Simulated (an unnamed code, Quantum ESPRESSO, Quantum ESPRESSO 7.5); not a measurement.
**honeycomb AlAs, 2 layers, AB stacking: capacitance across a vacuum gap**

Wanted: the capacitance of honeycomb AlAs, 2 layers, AB stacking by the effective screening medium.

Method: plane-wave DFT, LDA, GBRV ultrasoft pseudopotentials (geometry by the unnamed code with PAW datasets; geometry under PBE-D3(BJ)), in Quantum ESPRESSO 7.5.

### 1. The starting structure

The cell holds 4 atoms: 2 As and 2 Al. Its edges and angles: a = 4.070 Å, b = 4.070 Å, c = 20.300 Å, α = 90.0°, β = 90.0°, γ = 120.0°. It derives from AlAs. Vacuum lies along c.

Coordinates:

```cif
data_structure
_symmetry_space_group_name_H-M 'P 1'
_symmetry_Int_Tables_number 1
_cell_length_a 4.0700
_cell_length_b 4.0700
_cell_length_c 20.3000
_cell_angle_alpha 90.000
_cell_angle_beta 90.000
_cell_angle_gamma 120.000
_cell_volume 291.22
loop_
_atom_site_label
_atom_site_type_symbol
_atom_site_fract_x
_atom_site_fract_y
_atom_site_fract_z
_atom_site_occupancy
As1 As 0.66667 0.33333 0.39409 1
Al2 Al 0.33333 0.66667 0.41872 1
As3 As 0.00000 0.00000 0.58128 1
Al4 Al 0.66667 0.33333 0.60591 1
```

This sheet is a model structure: its symmetry is held, and its stability is not tested here.

### 2. Geometry from the unnamed code

A relaxation in the unnamed code fixes the structure of this slab for the runs on it.

Contents of input.yaml:

```yaml
crystal:
  lattice:
    - [4.07, 0.0, 0.0]
    - [-2.035, 3.5247233934, 0.0]
    - [0.0, 0.0, 20.3]
  atoms:
    - { symbol: As, position: [0.6666666667, 0.3333333333, 0.39408867] }
    - { symbol: Al, position: [0.3333333333, 0.6666666667, 0.4187192118] }
    - { symbol: As, position: [0.0, 0.0, 0.5812807882] }
    - { symbol: Al, position: [0.6666666667, 0.3333333333, 0.60591133] }
kpoints:
  mp_grid: { grid: [12, 12, 1] }
hamiltonian:
  xc: pbe
  dispersion: d3bj
scf:
  occupations: { method: fermi_dirac, width: 0.05 }
  convergence: { dr2_threshold: 1.0e-08 }
efield:
  axis: 3
  dipole_correction: true
  ramp_position: 0.97
  ramp_width: 0.04
relax:
  f_tol: 0.01
  cell: { fix: [c, alpha, beta] }
output:
  write_potential: true
  write_density: true
  volumetric_format: npy
```

On the command line:

```bash
$ dft run input.yaml --threads 4 --pin off --max-ram 8192MiB --backend cpu --events-out ev --progress --plain --runs-dir out
```

Numbers of over 12 decimals in the logs are rounded to 6 here.

Log:

```text
Warning: relax.cell: scf.convergence.dr2_threshold = 1e-8 eV is looser than the 4e-10 eV advised for a relaxation that steers and ends on the stress (1e-10 eV for each atom of the cell: 4). What an SCF threshold leaves in a stress goes as its square root, and in the free energy as the threshold itself, and one threshold admits the most on a small cell: [figures from the program's tests cut] Set scf.convergence.dr2_threshold to 4e-10 eV or tighter. The threshold is an SCF's pass mark: one that does not reach it within its budget of iterations ends unconverged, or closes short of it on a stop that the run arms, and scf.convergence.dr2_threshold's page says what that costs each kind of run
Engine: dft, aarch64-unknown-linux-gnu
Pseudopotentials: kind: paw
Pseudopotential: As, paw, valence charge 15, recommended cutoff 420 eV (normal), As.paw
Pseudopotential: Al, paw, valence charge 3, recommended cutoff 420 eV (normal), Al.paw
Functional definition: PBE
  parameter kappa = 0.804
  parameter beta = 0.066725
  exchange = pbe_x(kappa = kappa, mu = beta*pi^2/3)
  correlation = pbe_c(beta = beta)
Crystal: 4 atoms, lattice volume = 291.216 Å³
Basis set: ecut = 420 eV, 5659 PW (Γ), exchange–correlation on 60×60×288 points (8 copies of the dense FFT grid, shifted against one another)
Bands: 22, of which v1, the nominal top of the filled ones, is band 18 counted from 1 (17 counted from 0)
Symmetry: 6 space group operations
Space group: P3m1 (ITA 156), of the structure as read, at distance tolerance 6.6e-5 Å
k-points: 19 of 144 (time reversal used)
Non-local potential: As, projectors of the file, l = 0: 2, l = 1: 2, l = 2: 3, l = 3: 1
Non-local potential: Al, projectors of the file, l = 0: 2, l = 1: 2, l = 2: 1
PAW form: soft (Blöchl's): semilocal exchange-correlation on the pseudo side does not see the compensation charge
PAW one-centre angular grid: As, 590 points (default); XC on 64 Gauss nodes
PAW one-centre angular grid: Al, 110 points (default); XC on 64 Gauss nodes
Initial density: superposition of atomic densities (neutral atoms: chi_scale 0, normalization atom), corrected by the library's trained network
Initial wavefunctions: pseudopotential atomic-orbital guess
Functional: x = pbe(κ = 0.804, μ = 0.219515), c = pbe(β = 0.066725)
SCF iter   1: F=—  HF=-10788.016413 eV  |F-HF|=—  |Δ(HF+E_count)|=         —  Δρ=2.01e-3  dr2=2.56e-2  ethr=1.77e-3  p=0.100 e·Å  D=6.22e-2 V/Å  ΔV_dip=-1.26 eV  dr2_dipole=3.80e-3  V_vac-E_F(+/−)=3.71/4.97 eV  ⟨swp⟩=7.6  Hψ=2270  notcnv=0
efield: sawtooth ramp at fractional position 0.9700 (set: `efield.ramp_position`, or a place that a band, a saddle search or an elastic batch's reference lends), width 0.0400; the density the first Hamiltonian is built on has a dipole p = 0.100 e·Å; the dipole correction subtracts the counter field D = 6.22e-2 V/Å, which shifts the + side's vacuum level by -1.26 eV against the − side's; the planar-averaged density in the ramp window peaks in size at 1.4e-5 e/Å³
preconditioner: auto → Resta (q_TF=auto, 1.926 Å⁻¹)  ε∞=2.4  [insulator: Δε(μ)=1.256 eV  Ē_g=7.332 eV  σ=0.050 eV  W_gap=1.00  n_scr=42 (ndim 8)  ℏωp=8.7 eV  f_vac=0.593  D(μ)=0.00/eV (n_scr^D=0)  ε∞_Penn≈2.4  vacuum switching on, ρ_ref=3.9e-3 e/Å³]
SCF iter   2: F=—  HF=-10788.013519 eV  |F-HF|=—  |Δ(HF+E_count)|=   2.89e-3  Δρ=1.07e-3  dr2=6.60e-3  ethr=7.12e-5  p=0.125 e·Å  D=7.75e-2 V/Å  ΔV_dip=-1.57 eV  dr2_dipole=9.57e-4  V_vac-E_F(+/−)=3.60/5.17 eV  ⟨swp⟩=2.3  Hψ=706  notcnv=0
SCF iter   3: F=—  HF=-10788.013319 eV  |F-HF|=—  |Δ(HF+E_count)|=   2.00e-4  Δρ=5.35e-4  dr2=2.33e-3  ethr=1.83e-5  p=0.112 e·Å  D=6.98e-2 V/Å  ΔV_dip=-1.42 eV  dr2_dipole=4.64e-4  V_vac-E_F(+/−)=3.71/5.13 eV  ⟨swp⟩=2.1  Hψ=565  notcnv=0
SCF iter   4: F=—  HF=-10788.013355 eV  |F-HF|=—  |Δ(HF+E_count)|=   3.61e-5  Δρ=1.49e-4  dr2=1.11e-4  ethr=6.47e-6  p=0.117 e·Å  D=7.30e-2 V/Å  ΔV_dip=-1.48 eV  dr2_dipole=2.23e-5  V_vac-E_F(+/−)=3.71/5.19 eV  ⟨swp⟩=2.0  Hψ=501  notcnv=0
SCF iter   5: F=—  HF=-10788.013414 eV  |F-HF|=—  |Δ(HF+E_count)|=   5.84e-5  Δρ=4.41e-5  dr2=1.47e-5  ethr=3.09e-7  p=0.115 e·Å  D=7.17e-2 V/Å  ΔV_dip=-1.46 eV  dr2_dipole=7.81e-8  V_vac-E_F(+/−)=3.72/5.18 eV  ⟨swp⟩=2.0  Hψ=570  notcnv=0
SCF iter   6: F=—  HF=-10788.013417 eV  |F-HF|=—  |Δ(HF+E_count)|=   3.52e-6  Δρ=1.62e-5  dr2=1.85e-6  ethr=4.07e-8  p=0.115 e·Å  D=7.14e-2 V/Å  ΔV_dip=-1.45 eV  dr2_dipole=3.44e-8  V_vac-E_F(+/−)=3.73/5.18 eV  ⟨swp⟩=2.0  Hψ=532  notcnv=0
SCF iter   7: F=—  HF=-10788.013440 eV  |F-HF|=—  |Δ(HF+E_count)|=   2.30e-5  Δρ=6.39e-6  dr2=1.89e-7  ethr=5.15e-9  p=0.115 e·Å  D=7.14e-2 V/Å  ΔV_dip=-1.45 eV  dr2_dipole=2.61e-9  V_vac-E_F(+/−)=3.72/5.17 eV  ⟨swp⟩=2.8  Hψ=723  notcnv=0
SCF iter   8: F=—  HF=-10788.013441 eV  |F-HF|=—  |Δ(HF+E_count)|=   1.86e-7  Δρ=1.58e-6  dr2=1.04e-8  ethr=5.26e-10  p=0.115 e·Å  D=7.14e-2 V/Å  ΔV_dip=-1.45 eV  dr2_dipole=7.84e-11  V_vac-E_F(+/−)=3.72/5.17 eV  ⟨swp⟩=2.0  Hψ=760  notcnv=0
SCF iter   9: F=-10788.013441 eV  HF=-10788.013441 eV  |F-HF|=1.50e-9  |Δ(HF+E_count)|=   5.01e-9  Δρ=5.01e-7  dr2=9.14e-10  ethr=2.78e-11  p=0.115 e·Å  D=7.14e-2 V/Å  ΔV_dip=-1.45 eV  dr2_dipole=8.22e-13  V_vac-E_F(+/−)=3.72/5.17 eV  ⟨swp⟩=8.2  Hψ=2491  notcnv=0
SCF 1 converged in 9 iterations: F = -10788.013441 eV  dr2 = 9.14e-10
  greatest PAW one-centre occupation: 0.999 electrons in one spin orbital (limit 2), on the As atom at site 2 (counted from 0), in its partial waves of l = 2
relax step   1: F+E_penalty+E_count = -10788.01344059 eV  Δ(F+E_penalty+E_count) = +0.000e0 eV  max|allowed force component| = 1.893e-1 eV/Å  Δτ_max = 0.0000 Å  P = -0.640 GPa  Ω = 291.216 Å³  fix = [c, alpha, beta]  reactions: c -0.318 GPa  (9 SCF iters, accepted)
Crystal: 4 atoms, lattice volume = 286.868 Å³
Basis set: ecut = 420 eV, 5635 PW (Γ), exchange–correlation on 60×60×288 points (8 copies of the dense FFT grid, shifted against one another)
Initial density: handed on by an earlier stage of this run
Initial wavefunctions: those handed on with the density
iter 1 solved again at ethr=4.63e-4 eV; its pass at ethr=3.10e-3 eV (dr2=1.67e-1 eV) is discarded
SCF iter   1: F=—  HF=-10788.064346 eV  |F-HF|=—  |Δ(HF+E_count)|=         —  Δρ=5.55e-3  dr2=1.67e-1  ethr=4.63e-4  p=0.113 e·Å  D=7.14e-2 V/Å  ΔV_dip=-1.45 eV  dr2_dipole=7.38e-5  V_vac-E_F(+/−)=3.84/5.29 eV  ⟨swp⟩=1.1  Hψ=2955  notcnv=0
[...]
relax step  11: F+E_penalty+E_count = -10788.69061542 eV  Δ(F+E_penalty+E_count) = +4.003e-2 eV  max|allowed force component| = 7.841e-1 eV/Å  Δτ_max = 0.1957 Å  P = +0.302 GPa  Ω = 274.098 Å³  energy of the carried Pulay correction = +9.829e-4 eV  fix = [c, alpha, beta]  (9 SCF iters, rejected (line search))
relax step  12: F+E_penalty+E_count = -10788.73513604 eV  Δ(F+E_penalty+E_count) = -4.494e-3 eV  max|allowed force component| = 4.589e-1 eV/Å  Δτ_max = 0.0953 Å  P = -0.063 GPa  Ω = 272.769 Å³  energy of the carried Pulay correction = +1.062e-3 eV  fix = [c, alpha, beta]  reactions: c -0.493 GPa  (9 SCF iters, accepted)
relax step  13: F+E_penalty+E_count = -10788.75342641 eV  Δ(F+E_penalty+E_count) = -1.829e-2 eV  max|allowed force component| = 3.635e-2 eV/Å  Δτ_max = 0.0590 Å  P = -0.005 GPa  Ω = 275.296 Å³  energy of the carried Pulay correction = +9.122e-4 eV  fix = [c, alpha, beta]  reactions: c +0.013 GPa  (8 SCF iters, accepted)
relax step  14: F+E_penalty+E_count = -10788.75355067 eV  Δ(F+E_penalty+E_count) = -1.243e-4 eV  max|allowed force component| = 1.740e-3 eV/Å  Δτ_max = 0.0056 Å  P = -0.003 GPa  Ω = 275.325 Å³  energy of the carried Pulay correction = +9.105e-4 eV  fix = [c, alpha, beta]  reactions: c +0.000 GPa  (6 SCF iters, accepted)
Basis set: ecut = 420 eV, 5455 PW (Γ), exchange–correlation on 54×54×288 points (8 copies of the dense FFT grid, shifted against one another)
Initial wavefunctions: pseudopotential atomic-orbital guess (no wavefunctions were taken with the density)
iter 1 solved again at ethr=1.33e-6 eV; its pass at ethr=3.10e-3 eV (dr2=4.78e-4 eV) is discarded
SCF iter   1: F=—  HF=-10788.752920 eV  |F-HF|=—  |Δ(HF+E_count)|=         —  Δρ=1.68e-5  dr2=1.69e-7  ethr=1.33e-6  p=-0.043 e·Å  D=-2.83e-2 V/Å  ΔV_dip=0.58 eV  dr2_dipole=1.42e-12  V_vac-E_F(+/−)=5.41/4.83 eV  ⟨swp⟩=3.6  Hψ=3491  notcnv=0
efield: sawtooth ramp at fractional position 0.9700 (set: `efield.ramp_position`, or a place that a band, a saddle search or an elastic batch's reference lends), width 0.0400; the density the first Hamiltonian is built on has a dipole p = -0.043 e·Å; the dipole correction subtracts the counter field D = -2.83e-2 V/Å, which shifts the + side's vacuum level by +0.58 eV against the − side's; the planar-averaged density in the ramp window peaks in size at 3.2e-7 e/Å³
eigensolver tolerance schedule: the retry pair's looser diagonalisation over-reported the residual by 2822.93 of it (diagonalisation noise at an unbounded share of the residual, at the tolerance the schedule requests for it); recorded, not acted on — ethr = c·dr2/N_el stays at c = 1.0e-1
preconditioner: auto → Resta (q_TF=auto, 1.944 Å⁻¹)  ε∞=2.3  [insulator: Δε(μ)=0.533 eV  Ē_g=7.768 eV  σ=0.050 eV  W_gap=0.99  n_scr=42 (ndim 8)  ℏωp=9.0 eV  f_vac=0.640  D(μ)=0.01/eV (n_scr^D=0)  ε∞_Penn≈2.3  vacuum switching on, ρ_ref=4.4e-3 e/Å³]
SCF iter   2: F=—  HF=-10788.752854 eV  |F-HF|=—  |Δ(HF+E_count)|=   6.64e-5  Δρ=1.01e-5  dr2=1.16e-7  ethr=4.71e-10  p=-0.043 e·Å  D=-2.83e-2 V/Å  ΔV_dip=0.58 eV  dr2_dipole=2.67e-11  V_vac-E_F(+/−)=5.41/4.83 eV  ⟨swp⟩=3.3  Hψ=1040  notcnv=0
SCF iter   3: F=—  HF=-10788.752854 eV  |F-HF|=—  |Δ(HF+E_count)|=   2.27e-7  Δρ=4.15e-6  dr2=2.47e-8  ethr=3.22e-10  p=-0.043 e·Å  D=-2.83e-2 V/Å  ΔV_dip=0.58 eV  dr2_dipole=2.67e-11  V_vac-E_F(+/−)=5.41/4.83 eV  ⟨swp⟩=2.0  Hψ=570  notcnv=0
SCF iter   4: F=-10788.752854 eV  HF=-10788.752854 eV  |F-HF|=3.51e-10  |Δ(HF+E_count)|=   3.25e-8  Δρ=1.04e-6  dr2=2.14e-9  ethr=2.78e-11  p=-0.043 e·Å  D=-2.83e-2 V/Å  ΔV_dip=0.58 eV  dr2_dipole=2.78e-10  V_vac-E_F(+/−)=5.41/4.83 eV  ⟨swp⟩=11.6  Hψ=2903  notcnv=0
SCF 15 converged in 4 iterations: F = -10788.752854 eV  dr2 = 2.14e-9
relax step  15: F+E_penalty+E_count = -10788.75285416 eV  Δ(F+E_penalty+E_count) = +6.965e-4 eV  max|allowed force component| = 1.873e-3 eV/Å  Δτ_max = 0.0000 Å  P = -0.006 GPa  Ω = 275.325 Å³  fix = [c, alpha, beta]  reactions: c -0.001 GPa  stress off target by 8.35e-3 GPa on what of the cell is left free  SCF on the basis re-selected at this cell (its energy is not comparable with the rows above)  (4 SCF iters)
basis re-selected at this cell: Δ(F+E_penalty+E_count) = +6.965e-4 eV, ΔP = -0.003 GPa vs the last step (what re-selecting the basis moved, of the pressure what is left beyond the Pulay correction that the steps carried, after the strain that the cell walked since its last selection, with what the two solves' SCF thresholds leave and, on support functions, any second-order correction that the steps lacked; it is no measure of the basis error at this ecutwfc). The dense FFT grid was sized anew with the basis: this SCF ran on 27×27×144 points, the steps before it on 30×30×144, so part of this shift can come from that change (see relax.cell in the input reference). [rest of the remark cut]
SCF converged after 4 iterations
Free energy (F): -10788.752854 eV
Harris-Foulkes:  -10788.752854 eV  (|F-HF|=3.51e-10)
Internal energy: -10788.752662 eV  (E = F + TS)
E sigma→0 (E₀):  -10788.752758 eV
Entropy (-TS):   -0.000192 eV (-0.048 meV/atom)
Fermi energy:    -1.244327 eV
Dipole field:    D = -0.028323 V/Å  (p = -0.043094 e·Å, saw-weighted, corrected)
Work function:   Φ+ = 5.4076 eV   Φ− = 4.8326 eV
Levels:          The Fermi level and band energies are counted from a zero that moves with the ramp; work functions are not
--- Per-component energies (eV) ---
  E_band       = -816.754360
  E_kinetic    = 251.419251
  E_local      = -18594.881043  (includes V_loc(G=0)·N_el)
  E_nonlocal   = -1320.889288
  E_hartree    = 9302.637752
  E_xc         = -237.250843
  E_vxc        = -215.421919  (∫ρ·V_xc dr)
  E_paw        = -4604.617503  (= ΣΔE_a)
  E_vpaw       = 457.531896  (= ΣTr[D̂ρ^β])
  E_aug_tail   = 0.000011  (compensation charges beyond the density's cutoff)
  E_efield     = 0.000610  (sawtooth field / dipole correction)
  E_vefield    = 0.211425  (∫n·V_field dr)
  E_ewald      = 4415.755767
  E_disp       = -0.927377  (pairwise vdW)
  E_smearing   = -0.000192  (= −TS)
  E_closure    = 0.000000  (closes the sum)
  Σ components = -10788.752854   (vs F -10788.752854, Δ=0.00e0)
--- Forces (eV/Å), atoms counted from 1 ---
  atom   1  As     0.00000000    -0.00000000     0.00038001
  atom   2  Al     0.00000000     0.00000000    -0.00187543
  atom   3  As    -0.00000000    -0.00000000     0.00162911
  atom   4  Al     0.00000000     0.00000000    -0.00014370
  max |Σ_I F_I| component: 1.00e-5 eV/Å
--- Stress (GPa, compression-positive) ---
       -0.008352       0.000000       0.000000
        0.000000      -0.008352       0.000000
       -0.000000       0.000000      -0.001478
  P = ⅓ Tr σ = -0.0061 GPa (-0.061 kbar)
--- Band table (eV; the first three rows and the last of 19) ---
  k-point 0: bands = [... 14 lower, -2.2759, -2.2759, -1.5055, -1.5055, 0.2964, 0.8995, 2.2324, 2.2324]
  k-point 1: bands = [... 14 lower, -2.4338, -2.2798, -2.0202, -1.5695, 0.7362, 1.2586, 2.0391, 2.4375]
  k-point 2: bands = [... 14 lower, -2.9763, -2.7805, -2.1597, -1.7661, 0.5784, 1.6695, 2.1553, 2.9370]
  k-point 18: bands = [... 14 lower, -5.2662, -4.6879, -3.2247, -2.0266, -0.5454, 1.9936, 2.7826, 4.9456]
--- Relaxed structure (14 steps of the walk, 13 accepted, 1 SCFs on fresh bases) ---
  F+E_penalty+E_count = -10788.75285416 eV   max|allowed force component| = 1.873e-3 eV/Å   (the final SCF, on the basis selected at the relaxed cell)
  cell:  # Å, volume = 275.3254 Å³
    - [3.957398, 0, 0]
    - [-1.978699, 3.427208, 0]
    - [0, 0, 20.3]
  atoms:
    - { symbol: As, position: [0.666667, 0.333333, 0.411562] }
    - { symbol: Al, position: [0.333333, 0.666667, 0.453773] }
    - { symbol: As, position: [1.7347234758152484e-17, -9.251858538489121e-17, 0.588905] }
    - { symbol: Al, position: [0.666667, 0.333333, 0.545760] }
```

It took 38 s on 4 threads of Arm Neoverse V1, shared host; peak memory 0.69 GiB; 2.4 min of CPU time.

The steps of the relaxation:

```csv
step,energy less that of the first step (eV),largest force component (eV/Å),pressure (GPa),volume (Å³)
1,0.0000,0.1893,-0.64,291.22
2,-0.0419,0.1070,-0.10,286.87
3,-0.0455,0.0456,0.07,284.93
4,-0.0473,0.0797,0.06,286.82
5,-0.0524,0.0655,0.03,287.99
6,-0.0760,0.2437,-0.08,290.29
7,-0.1990,0.6204,-0.34,292.41
8,-0.3954,0.6189,-0.62,292.09
9,-0.5703,0.5996,-0.71,287.12
10,-0.7172,0.2480,-0.29,279.68
11,-0.6772,0.7841,0.30,274.10
12,-0.7217,0.4589,-0.06,272.77
13,-0.7400,0.0364,-0.01,275.30
14,-0.7401,0.0017,0.00,275.33
15*,-0.7394,0.0019,-0.01,275.33
```

Relaxation steps marked * repeat the geometry before them on a plane-wave basis chosen anew for their cell, so energy and pressure can jump there. Relaxation step 11 was tried and not accepted.

| cell as run | before | after | change |
| --- | --- | --- | --- |
| a (Å) | 4.070 | 3.957 | -2.8 % |
| b (Å) | 4.070 | 3.957 | -2.8 % |

The atoms that moved most (Å, along periodic axes as changes of fractional coordinates times the final cell, across vacuum about the mean position):

```
atom     dx     dy      dz  length
 Al4  0.000  0.000  -1.221   1.221
 Al2  0.000  0.000   0.712   0.712
 As1  0.000  0.000   0.355   0.355
 As3  0.000  0.000   0.155   0.155
```

The relaxed structure:

```xyz
4
Lattice="3.9574 0.0000 0.0000 -1.9787 3.4272 0.0000 0.0000 0.0000 20.3000" Properties=species:S:1:pos:R:3
As    1.9787    1.1424    8.3547
Al    0.0000    2.2848    9.2116
As    0.0000    0.0000   11.9548
Al    1.9787    1.1424   11.0789
```

Read from the output:

* free energy: -10788.7529 eV
* energy at zero smearing: -10788.7528 eV
* Fermi energy: -1.244 eV
* gap by band count: 0.5332 eV
* symmetry operations: 6
* dipole along the normal: -0.04309 e·Å
* vacuum level at the upper face over a Fermi level inside the gap: 5.408 eV
* vacuum level at the lower face over a Fermi level inside the gap: 4.833 eV

(Continued in part 2 of 4.)

[Logs are printed without paths, hosts, clocks, repeated set-up lines and the standing remarks that a program may print on its own settings, such as how far it seeks lower states.]

[Hosts, paths, dates, database ids (printed as entryN), source tags and the programs' standing remarks are cut or masked in the printed files.]

[Maps of the electrostatic potential energy from the unnamed code leave out the sawtooth potential of an applied field or a dipole correction, so their vacuum need not be flat; planar profiles and work functions include it.]
